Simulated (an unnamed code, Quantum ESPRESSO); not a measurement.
# Band edges of 1T-NiS2, 1 layer under strain, part 2 of 2

Aim: band edges, gap and stiffness of 1T-NiS2, 1 layer under biaxial strain.

Quantum ESPRESSO 7.5; plane-wave DFT, PBE, GBRV ultrasoft pseudopotentials; geometry by the unnamed code with PAW datasets.

So far: Set-up; Relaxation with the unnamed code.

**3. Running the series**

Under ESM bc1 levels count from the vacuum, or from the mean of the two vacuum levels where the sheet has a dipole, so band edges at unlike strains can be compared.

Level of this step: plane-wave DFT, PBE, GBRV ultrasoft pseudopotentials (Quantum ESPRESSO 7.5).

File run.py:

```python
import json
import numpy as np
from ase import Atoms
from ase.calculators.espresso import Espresso, EspressoProfile

profile = EspressoProfile(command='mpirun -n 4 pw.x -nk 4', pseudo_dir='../pseudo')
pseudopotentials = {'Ni': 'ni_pbe_v1.4.uspp.F.UPF', 'S': 's_pbe_v1.4.uspp.F.UPF'}
system = {'ecutwfc': 40, 'ecutrho': 200, 'occupations': 'smearing', 'smearing': 'fd', 'degauss': 0.002}


def calculator(name, kpts, **extra):
    data = dict(control=dict(tprnfor=True, verbosity='high', disk_io='none'),
                system=system | extra,
                electrons=dict(conv_thr=1e-09, mixing_beta=0.4, mixing_mode='plain',
                               electron_maxstep=100))
    return Espresso(profile=profile, directory=name, pseudopotentials=pseudopotentials, kpts=kpts, input_data=data)


def centre(atoms):
    z = atoms.positions[:, 2]
    atoms.positions[:, 2] -= (z.max() + z.min()) / 2  # ESM wants the slab about z = 0
    return atoms

sheet = Atoms(
    ['S', 'Ni', 'S'],
    scaled_positions=[
        [0.6666666667, 0.3333333333, 0.4313057777],
        [0.0000000000, 0.0000000000, 0.4999999950],
        [0.3333333333, 0.6666666667, 0.5686942273]],
    cell=[
        [3.346578198930, 0.000000000000, 0.000000000000],
        [-1.673289099465, 2.898221736024, 0.000000000000],
        [0.000000000000, 0.000000000000, 17.037412738400]],
    pbc=True)

rows = []
for strain in [-0.03, -0.015, 0.0, 0.015, 0.03]:
    atoms = sheet.copy()
    atoms.set_cell(sheet.cell.array * [[1 + strain], [1 + strain], [1]], scale_atoms=True)
    atoms = centre(atoms)
    atoms.calc = calculator(f's{strain:+.3f}', (12, 12, 1), assume_isolated='esm', esm_bc='bc1', nbnd=19)
    energy = atoms.get_potential_energy()
    levels = np.array([atoms.calc.get_eigenvalues(kpt=i) for i in range(len(atoms.calc.get_ibz_k_points()))])
    top, bottom = levels[:, 14].max(), levels[:, 15].min()
    direct = (levels[:, 15] - levels[:, 14]).min()
    rows.append([strain, energy, top, bottom, direct])
    print(f'strain {strain:+.3f}: E = {energy:.5f} eV, valence top {top:.3f}, conduction bottom {bottom:.3f}, '
          f'gap {bottom - top:.3f}, least direct gap {direct:.3f} eV')

x, energy, top, bottom, direct = np.array(rows).T
area = np.linalg.norm(np.cross(*sheet.cell[:2]))
stiffness = np.polyfit(x, energy, 2)[0] / area * 16.0218  # C11 + C12, heights clamped
print(f'valence and conduction edges move by {np.polyfit(x, top, 1)[0]:.2f} and {np.polyfit(x, bottom, 1)[0]:.2f} eV per unit biaxial strain')
print(f'C11 + C12 with clamped heights: {stiffness:.1f} N/m')
json.dump(dict(rows=rows, stiffness=stiffness), open('result.json', 'w'))
```

Launch:

```bash
OMP_NUM_THREADS=1 python run.py
```

What it wrote:

```text
strain -0.030: E = -5326.85085 eV, valence top -5.572, conduction bottom -5.165, gap 0.407, least direct gap 1.157 eV
strain -0.015: E = -5326.92111 eV, valence top -5.702, conduction bottom -5.180, gap 0.522, least direct gap 1.164 eV
strain +0.000: E = -5326.94473 eV, valence top -5.819, conduction bottom -5.199, gap 0.620, least direct gap 1.068 eV
strain +0.015: E = -5326.92647 eV, valence top -5.927, conduction bottom -5.262, gap 0.665, least direct gap 0.970 eV
strain +0.030: E = -5326.87134 eV, valence top -6.026, conduction bottom -5.336, gap 0.690, least direct gap 0.878 eV
valence and conduction edges move by -7.55 and -2.82 eV per unit biaxial strain
C11 + C12 with clamped heights: 153.5 N/m
```

The input that ASE wrote for the first run, and its log:

```
&CONTROL
   verbosity        = 'high'
   tprnfor          = .true.
   disk_io          = 'none'
   pseudo_dir       = '../pseudo'
/
&SYSTEM
   nbnd             = 19
   ecutwfc          = 40
   ecutrho          = 200
   occupations      = 'smearing'
   degauss          = 0.002
   smearing         = 'fd'
   assume_isolated  = 'esm'
   esm_bc           = 'bc1'
   ntyp             = 2
   nat              = 3
   ibrav            = 0
/
&ELECTRONS
   electron_maxstep = 100
   conv_thr         = 1e-09
   mixing_mode      = 'plain'
   mixing_beta      = 0.4
/
&IONS
/
&CELL
/
&FCP
/
&RISM
/
ATOMIC_SPECIES
S 32.06 s_pbe_v1.4.uspp.F.UPF
Ni 58.6934 ni_pbe_v1.4.uspp.F.UPF

K_POINTS automatic
12 12 1  0 0 0

CELL_PARAMETERS angstrom
3.24618085296210 0.00000000000000 0.00000000000000
-1.62309042648105 2.81127508394328 0.00000000000000
0.00000000000000 0.00000000000000 17.03741273840000

ATOMIC_POSITIONS angstrom
S 1.6230904266 0.9370916946 -1.1703718607  
Ni 0.0000000000 0.0000000000 -0.0000001278  
S -0.0000000002 1.8741833894 1.1703718607
```

```text
Program PWSCF v.7.5 starts
[citation notice left out]

     Parallel version (MPI & OpenMP), running on       4 processor cores
     Number of MPI processes:                 4
     Threads/MPI process:                     1

     MPI processes distributed on     1 nodes
[... 1 line left out ...]

Warning: card &CELL ignored
Warning: card &FCP ignored
Warning: card &RISM ignored

     Current dimensions of program PWSCF are:
     Max number of different atomic species (ntypx) = 10
     Max number of k-points (npk) =  40000
     Max angular momentum in pseudopotentials (lmaxx) =  4
     Message from routine setup:
     using ibrav=0 with symmetry is DISCOURAGED, use correct ibrav instead

     K-points division:     npool     =       4
     Subspace diagonalization in iterative solution of the eigenvalue problem:
     a serial algorithm will be used

     G-vector sticks info
     --------------------
     sticks:   dense  smooth     PW     G-vecs:    dense   smooth      PW
     Sum         511     421    121                50059    36069    6083

     Using Slab Decomposition

     bravais-lattice index     =            0
     lattice parameter (alat)  =       6.1344  a.u.
     unit-cell volume          =    1049.2435 (a.u.)^3
     number of atoms/cell      =            3
     number of atomic types    =            2
     number of electrons       =        30.00
     number of Kohn-Sham states=           19
     kinetic-energy cutoff     =      40.0000  Ry
     charge density cutoff     =     200.0000  Ry
     scf convergence threshold =      1.0E-09
     mixing beta               =       0.4000
     number of iterations used =            8  plain     mixing
     Exchange-correlation=  SLA  PW   PBX  PBC
                           (   1   4   3   4   0   0   0)

     Effective Screening Medium Method
     =================================
     Boundary Conditions: Vacuum-Slab-Vacuum
     total charge in unit cell        =   0.0000
     grid points for fit at edges     =        4

[... 10 lines left out ...]
     PseudoPot. # 1 for S  read from file:
     ../pseudo/s_pbe_v1.4.uspp.F.UPF
     Pseudo is Ultrasoft + core correction, Zval =  6.0
     Generated by new atomic code, or converted to UPF format
     Using radial grid of  907 points,  6 beta functions with:
                l(1) =   0
                l(2) =   0
                l(3) =   1
                l(4) =   1
                l(5) =   2
                l(6) =   2
     Q(r) pseudized with  8 coefficients,  rinner =    1.300   1.300   1.300
                                                       1.300   1.300

     PseudoPot. # 2 for Ni read from file:
     ../pseudo/ni_pbe_v1.4.uspp.F.UPF
     Pseudo is Ultrasoft + core correction, Zval = 18.0
     Generated by new atomic code, or converted to UPF format
     Using radial grid of  865 points,  6 beta functions with:
                l(1) =   0
[... 749 lines left out ...]

          k = 0.0000 0.0000 0.0000 (  4469 PWs)   bands (ev):

  -109.9802 -70.3676 -70.3676 -70.3472 -20.9399 -18.4321 -11.1995 -10.3816
   -10.3816  -8.4336  -8.4336  -7.2227  -6.6296  -5.5725  -5.5725  -3.6077
    -3.6077  -0.8327  -0.4913

     occupation numbers
     1.0000   1.0000   1.0000   1.0000   1.0000   1.0000   1.0000   1.0000
     1.0000   1.0000   1.0000   1.0000   1.0000   0.9991   0.9991   0.0000
     0.0000   0.0000   0.0000

[... 144 lines left out ...]

     the Fermi energy is    -5.3828 ev

!    total energy              =    -391.51635004 Ry
     estimated scf accuracy    <          2.1E-10 Ry
     smearing contrib. (-TS)   =      -0.00000100 Ry
     internal energy E=F+TS    =    -391.51634905 Ry

     The total energy is F=E-TS. E is the sum of the following terms:
     one-electron contribution =     391.99445349 Ry
     hartree contribution      =    -199.79513877 Ry
     xc contribution           =     -52.44329697 Ry
     ewald contribution        =    -531.27236679 Ry

     convergence has been achieved in  38 iterations

     negative rho (up, down):  1.064E-03 0.000E+00

     Forces acting on atoms (cartesian axes, Ry/au):

     atom    1 type  1   force =     0.00000000    0.00000000   -0.02519053
     atom    2 type  2   force =     0.00000000    0.00000000    0.00000000
     atom    3 type  1   force =     0.00000000    0.00000000    0.02519053
     The non-local contrib.  to forces
     atom    1 type  1   force =     0.00000000    0.00000000    0.29210186
     atom    2 type  2   force =     0.00000000    0.00000000    0.00000000
     atom    3 type  1   force =     0.00000000    0.00000000   -0.29210186
     The ionic contribution  to forces
     atom    1 type  1   force =    -0.00000000    0.00000000  -48.05863257
     atom    2 type  2   force =    -0.00000000    0.00000000   -0.00000351
     atom    3 type  1   force =     0.00000000   -0.00000000   48.05863608
     The local contribution  to forces
     atom    1 type  1   force =    -0.00000000    0.00000000   47.75695668
     atom    2 type  2   force =     0.00000000    0.00000000    0.00014619
     atom    3 type  1   force =     0.00000000   -0.00000000  -47.75694428
     The core correction contribution to forces
     atom    1 type  1   force =     0.00000000   -0.00000000   -0.01558713
     atom    2 type  2   force =    -0.00000000    0.00000000    0.00000029
     atom    3 type  1   force =    -0.00000000    0.00000000    0.01558713
     The Hubbard contrib.    to forces
     atom    1 type  1   force =     0.00000000    0.00000000    0.00000000
     atom    2 type  2   force =     0.00000000    0.00000000    0.00000000
     atom    3 type  1   force =     0.00000000    0.00000000    0.00000000
     The SCF correction term to forces
     atom    1 type  1   force =     0.00000000    0.00000000   -0.00002141
     atom    2 type  2   force =     0.00000000    0.00000000    0.00000000
     atom    3 type  1   force =    -0.00000000   -0.00000000    0.00002141

     Total force =     0.035625     Total SCF correction =     0.000030
     Message from routine punch:
     Nothing written, as per user request (disk_io='none')

[... 1 line left out ...]

[... 1 line left out ...]

[... 1 line left out ...]

[... 3 lines left out ...]

[... 1 line left out ...]

[... 2 lines left out ...]

[... 1 line left out ...]

[... 1 line left out ...]

=------------------------------------------------------------------------------=
   JOB DONE.
=------------------------------------------------------------------------------=
```

This step gave:

- biaxial stiffness: 153.5 N/m

Table of band edge from the vacuum level by biaxial strain:

```csv
biaxial strain (%),valence top (eV),conduction bottom (eV)
-3.00,-5.57,-5.17
-1.50,-5.70,-5.18
0.00,-5.82,-5.20
1.50,-5.93,-5.26
3.00,-6.03,-5.34
```

Gap against biaxial strain:

```csv
biaxial strain (%),on the mesh (eV),least direct (eV)
-3.00,0.407,1.16
-1.50,0.521,1.16
0.00,0.620,1.07
1.50,0.665,0.97
3.00,0.690,0.878
```

Energy over the lowest against biaxial strain:

| biaxial strain (%) | energy over the lowest (meV) |
| --- | --- |
| -3.00 | 93.9 |
| -1.50 | 23.6 |
| 0.00 | 0 |
| 1.50 | 18.3 |
| 3.00 | 73.4 |

**4. The script: PBE, PseudoDojo norm-conserving**

Level of this step: plane-wave DFT, PBE, PseudoDojo norm-conserving pseudopotentials (Quantum ESPRESSO 7.5).

run.py is the input of step 3 with these lines changed:

```diff
@@ -6,4 +6,4 @@
 profile = EspressoProfile(command='mpirun -n 4 pw.x -nk 4', pseudo_dir='../pseudo')
-pseudopotentials = {'Ni': 'ni_pbe_v1.4.uspp.F.UPF', 'S': 's_pbe_v1.4.uspp.F.UPF'}
-system = {'ecutwfc': 40, 'ecutrho': 200, 'occupations': 'smearing', 'smearing': 'fd', 'degauss': 0.002}
+pseudopotentials = {'Ni': 'Ni.dojo-sr-pbe-0.4.1-standard.upf', 'S': 'S.dojo-sr-pbe-0.4.1-standard.upf'}
+system = {'ecutwfc': 90, 'ecutrho': 360, 'occupations': 'smearing', 'smearing': 'fd', 'degauss': 0.002}
```

Launch:

```bash
OMP_NUM_THREADS=1 python run.py
```

What it wrote:

```text
strain -0.030: E = -5167.02410 eV, valence top -5.567, conduction bottom -5.168, gap 0.399, least direct gap 1.135 eV
strain -0.015: E = -5167.09289 eV, valence top -5.696, conduction bottom -5.183, gap 0.513, least direct gap 1.141 eV
strain +0.000: E = -5167.11462 eV, valence top -5.814, conduction bottom -5.202, gap 0.612, least direct gap 1.054 eV
strain +0.015: E = -5167.09477 eV, valence top -5.922, conduction bottom -5.264, gap 0.657, least direct gap 0.957 eV
strain +0.030: E = -5167.03831 eV, valence top -6.020, conduction bottom -5.338, gap 0.683, least direct gap 0.865 eV
valence and conduction edges move by -7.54 and -2.80 eV per unit biaxial strain
C11 + C12 with clamped heights: 153.2 N/m
```

This step gave:

```
biaxial stiffness : 153.2 N/m
```

Table of band edge from the vacuum level by biaxial strain:

```csv
biaxial strain (%),valence top (eV),conduction bottom (eV)
-3.00,-5.57,-5.17
-1.50,-5.70,-5.18
0.00,-5.81,-5.20
1.50,-5.92,-5.26
3.00,-6.02,-5.34
```

Gap against biaxial strain:

| biaxial strain (%) | on the mesh (eV) | least direct (eV) |
| --- | --- | --- |
| -3.00 | 0.399 | 1.14 |
| -1.50 | 0.513 | 1.14 |
| 0.00 | 0.612 | 1.05 |
| 1.50 | 0.657 | 0.957 |
| 3.00 | 0.683 | 0.866 |

The energy over the lowest by biaxial strain:

```
biaxial strain (%)  energy over the lowest (meV)
             -3.00                          90.5
             -1.50                          21.7
              0.00                             0
              1.50                          19.9
              3.00                          76.3
```

**5. The script, with ecutwcf = 40**

Another try, with an input changed as a hurried user might.

Level of this step: plane-wave DFT, PBE, GBRV ultrasoft pseudopotentials (Quantum ESPRESSO 7.5).

run.py is the input of step 3 with these lines changed:

```diff
@@ -7,3 +7,3 @@
 pseudopotentials = {'Ni': 'ni_pbe_v1.4.uspp.F.UPF', 'S': 's_pbe_v1.4.uspp.F.UPF'}
-system = {'ecutwfc': 40, 'ecutrho': 200, 'occupations': 'smearing', 'smearing': 'fd', 'degauss': 0.002}
+system = {'ecutwfc': 40, 'ecutrho': 200, 'occupations': 'smearing', 'smearing': 'fd', 'degauss': 0.002, 'ecutwcf': 40}
 
@@ -14,3 +14,3 @@
                 electrons=dict(conv_thr=1e-09, mixing_beta=0.4, mixing_mode='plain',
-                               electron_maxstep=100))
+                               electron_maxstep=60))
     return Espresso(profile=profile, directory=name, pseudopotentials=pseudopotentials, kpts=kpts, input_data=data)
@@ -36,3 +36,3 @@
 rows = []
-for strain in [-0.03, -0.015, 0.0, 0.015, 0.03]:
+for strain in [-0.03, -0.015, 0.0]:
     atoms = sheet.copy()
```

Launch:

```bash
OMP_NUM_THREADS=1 python run.py
```

What it wrote:

```text
subprocess.CalledProcessError: the calculator's command failed
```

The input that ASE wrote for the run that failed, and its log:

```
&CONTROL
   verbosity        = 'high'
   tprnfor          = .true.
   disk_io          = 'none'
   pseudo_dir       = '../pseudo'
/
&SYSTEM
   nbnd             = 19
   ecutwfc          = 40
   ecutrho          = 200
   occupations      = 'smearing'
   degauss          = 0.002
   smearing         = 'fd'
   assume_isolated  = 'esm'
   esm_bc           = 'bc1'
   ecutwcf          = 40
   ntyp             = 2
   nat              = 3
   ibrav            = 0
/
&ELECTRONS
   electron_maxstep = 60
   conv_thr         = 1e-09
   mixing_mode      = 'plain'
   mixing_beta      = 0.4
/
&IONS
/
&CELL
/
&FCP
/
&RISM
/
ATOMIC_SPECIES
S 32.06 s_pbe_v1.4.uspp.F.UPF
Ni 58.6934 ni_pbe_v1.4.uspp.F.UPF

K_POINTS automatic
12 12 1  0 0 0

CELL_PARAMETERS angstrom
3.24618085296210 0.00000000000000 0.00000000000000
-1.62309042648105 2.81127508394328 0.00000000000000
0.00000000000000 0.00000000000000 17.03741273840000

ATOMIC_POSITIONS angstrom
S 1.6230904266 0.9370916946 -1.1703718607  
Ni 0.0000000000 0.0000000000 -0.0000001278  
S -0.0000000002 1.8741833894 1.1703718607
```

```text
Program PWSCF v.7.5 starts
[citation notice left out]

     Parallel version (MPI & OpenMP), running on       4 processor cores
     Number of MPI processes:                 4
     Threads/MPI process:                     1

     MPI processes distributed on     1 nodes
[... 1 line left out ...]

 %%%%%%%%%%%%%%%%%%%%%%%%%%%%%%%%%%%%%%%%%%%%%%%%%%%%%%%%%%%%%%%%%%%%%%%%%%%%%%
     Error in routine  read_namelists (1):
      bad line in namelist &system: "   ecutwcf          = 40" (error could be in the previous line)
 %%%%%%%%%%%%%%%%%%%%%%%%%%%%%%%%%%%%%%%%%%%%%%%%%%%%%%%%%%%%%%%%%%%%%%%%%%%%%%

     stopping ...
```

The program refused the input before any cycle.

A key was misspelt on purpose.

The namelist reader stops at a key that the namelist doesn't hold; the line has to be put right or, where the proper key already stands in the input, deleted.

**6. The arithmetic**

Under equal strain ε in the plane, E = A (C11 + C12) ε². From the points at ±1.5 %: d²E/dε² = (23.62 + 18.26 − 2 × 0.00) meV / 0.015² = 186 eV, and 186/(2 × 9.699 Å²) × 16.02 = 154 N/m.

**7. Summary of results**

```json
{
  "C11 + C12, heights clamped, PBE, GBRV ultrasoft": "153 N/m",
  "gap on the mesh at zero strain, PBE, GBRV ultrasoft": "0.62 eV",
  "valence top below the vacuum at zero strain, PBE, GBRV ultrasoft": "5.82 eV",
  "shift of the valence top per unit biaxial strain, PBE, GBRV ultrasoft": "-7.5 eV",
  "C11 + C12, heights clamped, PBE, PseudoDojo norm-conserving": "153 N/m",
  "gap on the mesh at zero strain, PBE, PseudoDojo norm-conserving": "0.61 eV",
  "valence top below the vacuum at zero strain, PBE, PseudoDojo norm-conserving": "5.81 eV",
  "shift of the valence top per unit biaxial strain, PBE, PseudoDojo norm-conserving": "-7.5 eV"
}
```

**Reading.** The sheet's biaxial stiffness comes to 153 N/m and its gap at zero strain to 0.62 eV (PBE, GBRV ultrasoft). From −3 % to +3 % the gap on the mesh goes from 0.41 to 0.69 eV; it is indirect at every strain. The conduction bottom bends along the series, so the script's straight-line slope describes it poorly. Heights are clamped under strain, which makes a sheet with several atomic planes too stiff. Semilocal gaps are too small.

[Logs are printed without paths, hosts, clocks, repeated set-up lines and the standing remarks that a program may print on its own settings, such as how far it seeks lower states.]

[Hosts, paths, dates, database ids (printed as entryN), source tags and the programs' standing remarks are cut or masked in the printed files.]

[Maps of the electrostatic potential energy from the unnamed code leave out the sawtooth potential of an applied field or a dipole correction, so their vacuum need not be flat; planar profiles and work functions include it.]
